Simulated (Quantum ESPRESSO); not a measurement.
# The (110) face of zinc-blende AlAs (10-atom slab): surface electronic structure, part 5 of 5

How far below the vacuum do the levels of the (110) face of zinc-blende AlAs (10-atom slab) lie, and where along the normal do they sit?

Quantum ESPRESSO 7.5; DFT, PBEsol, plane waves, ultrasoft GBRV pseudopotentials, scalar-relativistic.

So far: The structure; Relaxation; Self-consistent run; Planar potential and vacuum level; Projected DOS and spectra; Bands by layer.

## 6. Bands by layer (continued)

A(k,E), middle over k along the path and E. Zero: valence-band maximum.

Values in eV⁻¹, 12 rows by 16 columns, each cell a mean:
```
0.45 0.42 0.78 1.15 1.15 1.47 1.51 1.43 1.53 1.59 1.20 1.80 1.55 1.22 0.75 0.48
0.70 0.89 1.10 1.52 1.19 0.66 0.59 0.88 1.01 1.23 1.09 0.99 1.08 0.92 0.65 0.69
1.22 1.05 0.82 0.60 0.60 0.87 0.98 0.70 0.78 0.60 0.60 0.58 0.62 0.81 1.16 1.12
0.22 0.30 0.30 0.25 0.58 0.54 0.43 0.50 0.29 0.04 0.07 0.20 0.21 0.33 0.24 0.20
0.21 0.11 0.02 0.03 0.07 0.07 0.04 0.04 0.03 0.03 0.02 0.02 0.03 0.03 0.15 0.21
0.19 0.30 0.42 0.80 1.24 1.17 1.21 1.12 1.03 0.93 0.63 0.52 0.45 0.41 0.30 0.19
1.08 1.13 1.02 0.86 0.71 0.96 1.11 1.55 1.73 1.17 1.02 0.97 0.87 0.93 0.74 1.01
1.27 1.09 1.09 1.21 0.87 0.68 0.66 0.33 0.36 0.73 1.12 1.06 1.26 1.32 1.80 1.54
0.29 0.75 0.90 0.69 0.66 0.64 0.28 0.21 0.24 0.46 0.29 0.22 0.10 0.06 0.05 0.11
1.39 1.01 0.78 0.59 0.53 0.67 0.85 0.78 0.80 0.97 1.21 1.04 0.84 0.97 1.12 1.33
0.06 0.05 0.06 0.14 0.28 0.14 0.09 0.21 0.21 0.12 0.06 0.44 0.57 0.47 0.24 0.07
0.01 0.01 0.01 0.01 0.01 0.01 0.01 0.01 0.01 0.01 0.01 0.01 0.02 0.01 0.01 0.01
```
Columns: k along the path (Å⁻¹) from 0 to 2.68; rows upwards: E (eV) from -7.36 to 5.43.

Peaks of A(k,E) at the labelled points: for each region the eleven nearest the zero at most, each over 6 % of that point's highest, and the highest may be left out; weight and spread sum the levels within three half widths or 0.3 eV, so near peaks share levels. Peaks of the spectral function, the first 40 of 132 rows:

```csv
point,weight on,E (eV),A (1/eV),weight near the peak,rms spread of levels (eV)
X,total,-2.46,6.653,1,0
X,total,-1.98,12.46,2,0.007
X,total,-1.4,9.921,3,0.073
X,total,-1.28,8.232,3,0.073
X,total,-0.94,6.667,1,0
X,total,-0.54,6.391,1,0
X,total,0.68,6.434,1,0
X,total,1.46,6.477,1,0
X,total,2.34,8.503,2,0.038
X,total,2.38,8.563,2,0.038
X,total,2.78,6.833,2,0.125
X,top,-2.46,0.633,0.084,0
X,top,-1.98,2.883,0.458,0.007
X,top,-1.4,4.228,1.154,0.068
X,top,-1.28,2.648,1.154,0.068
X,top,-0.94,3.166,0.483,0
X,top,-0.54,2.633,0.412,0
X,top,0.68,2.287,0.355,0
X,top,1.46,2.839,0.44,0
X,top,2.32,2.344,0.525,0.038
X,top,2.38,2.18,0.525,0.038
X,top,2.78,1.893,0.689,0.123
X,middle,-2.88,1.405,0.491,0.111
X,middle,-2.46,5.18,0.803,0
X,middle,-1.98,6.169,1.001,0.007
X,middle,-1.44,1.525,0.634,0.079
X,middle,-1.28,2.686,0.634,0.079
X,middle,-0.54,1.076,0.168,0
X,middle,0.68,1.504,0.234,0
X,middle,1.46,0.643,0.095,0
X,middle,2.38,4.123,0.931,0.038
X,middle,2.78,2.598,0.527,0.11
X,middle,3.02,1.015,0.527,0.11
Γ,total,-2.4,7.035,2,0.095
Γ,total,-1.98,12.29,2,0.008
Γ,total,-1.42,9.482,2,0.031
Γ,total,-0.78,6.784,1,0
Γ,total,-0.46,7.915,3,0.09
Γ,total,-0.34,8.894,3,0.09
Γ,total,-0.26,8.27,4,0.17
```

States with weight above 0.08 nearest the zero at X of the zone, within the window kept, -5.8 to 5.5 eV (levels that the program groups as degenerate share a row):

```csv
E (eV),"weight, total","weight, top","weight, middle"
-1.99,1.00,0.22,0.55
-1.98,1.00,0.24,0.45
-1.45,1.00,0.41,0.17
-1.38,1.00,0.46,0.07
-1.27,1.00,0.28,0.39
-0.93,1.00,0.48,0.03
-0.55,1.00,0.41,0.17
0.69,1.00,0.35,0.23
1.46,1.00,0.44,0.10
2.32,1.00,0.29,0.41
```

States with weight above 0.08 nearest the zero at Γ of the zone, within the window kept, -5.8 to 5.5 eV (levels that the program groups as degenerate share a row):

```csv
E (eV),"weight, total","weight, top","weight, middle"
-1.98,1.00,0.24,0.48
-1.46,1.00,0.43,0.10
-1.40,1.00,0.39,0.18
-0.78,1.00,0.33,0.33
-0.46,1.00,0.35,0.27
-0.34,1.00,0.33,0.30
-0.24,1.00,0.42,0.11
0.00,1.00,0.27,0.40
1.51,1.00,0.30,0.36
1.92,1.00,0.39,0.21
```

States with weight above 0.08 nearest the zero at Y of the zone, within the window kept, -5.8 to 5.5 eV (levels that the program groups as degenerate share a row):

```csv
E (eV),"weight, total","weight, top","weight, middle"
-1.45,1.00,0.24,0.50
-1.26,1.00,0.21,0.54
-1.20,1.00,0.35,0.27
-1.14,1.00,0.26,0.41
-1.01,1.00,0.38,0.20
-1.00,1.00,0.43,0.10
-0.79,1.00,0.42,0.10
-0.71,1.00,0.36,0.27
-0.56,1.00,0.39,0.21
-0.51,1.00,0.28,0.43
```

States with weight above 0.08 nearest the zero at S of the zone, within the window kept, -5.8 to 5.5 eV (levels that the program groups as degenerate share a row):

```csv
E (eV),"weight, total","weight, top","weight, middle"
-2.52,1.00,0.35,0.24
-2.13,1.00,0.26,0.47
-1.65,1.00,0.31,0.34
-1.54,1.00,0.44,0.10
-1.51,1.00,0.30,0.35
-1.08,1.00,0.43,0.12
-0.49,1.00,0.35,0.26
-0.43,1.00,0.39,0.21
1.62,1.00,0.39,0.19
2.48,1.00,0.42,0.13
```

## 7. What came out

```
ionisation potential          : 5.36 eV
electron affinity (Kohn–Sham) : 4.67 eV
states held at the top        : -0.93 eV at X (48 % on each face)
```

**Reading.** The valence top of the (110) face of zinc-blende AlAs (10-atom slab) lies 5.36 eV below the vacuum and the lowest empty level 4.67 eV. The gap on the path is indirect, from Γ to X. 1 level of weight over 0.3 between −3.0 and 3.0 eV at the labelled points keeps to the outer layers (over 36 % in the top region, under 6 % in the middle), as surface states do; it lies at -0.93 eV (X). At 21.2 eV the valence spectrum has its highest listed peaks within 10.8 eV at 1.2 eV (As 4p) and 4.9 eV (As 4p). At 1486.7 eV the valence spectrum has its highest listed peaks within 11.6 eV at 1.2 eV (As 4p), 4.9 eV (As 4p) and 10.1 eV (As 4s). The shell named is the one with most of the intensity, cross sections included, not always the one with most states there. In the main run, from 1486.7 eV towards hard X-rays the As 4s share grows by 32 points, as its cross section falls more slowly with photon energy than those of the shells it gains on. The slab's own atoms span 8.5 Å, so bulk bands appear as a few quantum-well levels, and states of the two faces can mix. The affinity uses the Kohn–Sham gap, which is too small, so the true affinity is lower and the true ionisation potential usually higher.

Wall times in the study that this comes from, which may hold more runs than are used here (PBEsol, AlAs, 10 atoms, cutoff 544.2 eV), on shared hosts:

| program | run | k-mesh | hardware | wall time |
| --- | --- | --- | --- | --- |
| Quantum ESPRESSO's pw.x | relaxation of atoms | 6×4×1 | 4 MPI ranks of Intel Xeon 6975P-C (Granite Rapids) | 8.4 min |
| Quantum ESPRESSO's pw.x | SCF | 8×6×1 | 4 MPI ranks of Intel Xeon 6975P-C (Granite Rapids) | 71 s |
| Quantum ESPRESSO's pp.x and average.x | post-processing | 8×6×1 | 1 thread of Intel Xeon 6975P-C (Granite Rapids) | 3.4 s |
| Quantum ESPRESSO's projwfc.x | projections | 8×6×1 | 4 MPI ranks of Intel Xeon 6975P-C (Granite Rapids) | 1.8 s |
| Quantum ESPRESSO's pw.x | bands at fixed density | – | 4 MPI ranks of Intel Xeon 6975P-C (Granite Rapids) | 1.9 min |

Each time is that of one step. Some steps read the files of earlier runs, which need not all be listed here.

[Logs are printed without paths, hosts, clocks, repeated set-up lines and the standing remarks that a program may print on its own settings, such as how far it seeks lower states.]

[Hosts, paths, dates, database ids (printed as entryN), source tags and the programs' standing remarks are cut or masked in the printed files.]

[Maps of the electrostatic potential energy from the unnamed code leave out the sawtooth potential of an applied field or a dipole correction, so their vacuum need not be flat; work functions include it.]
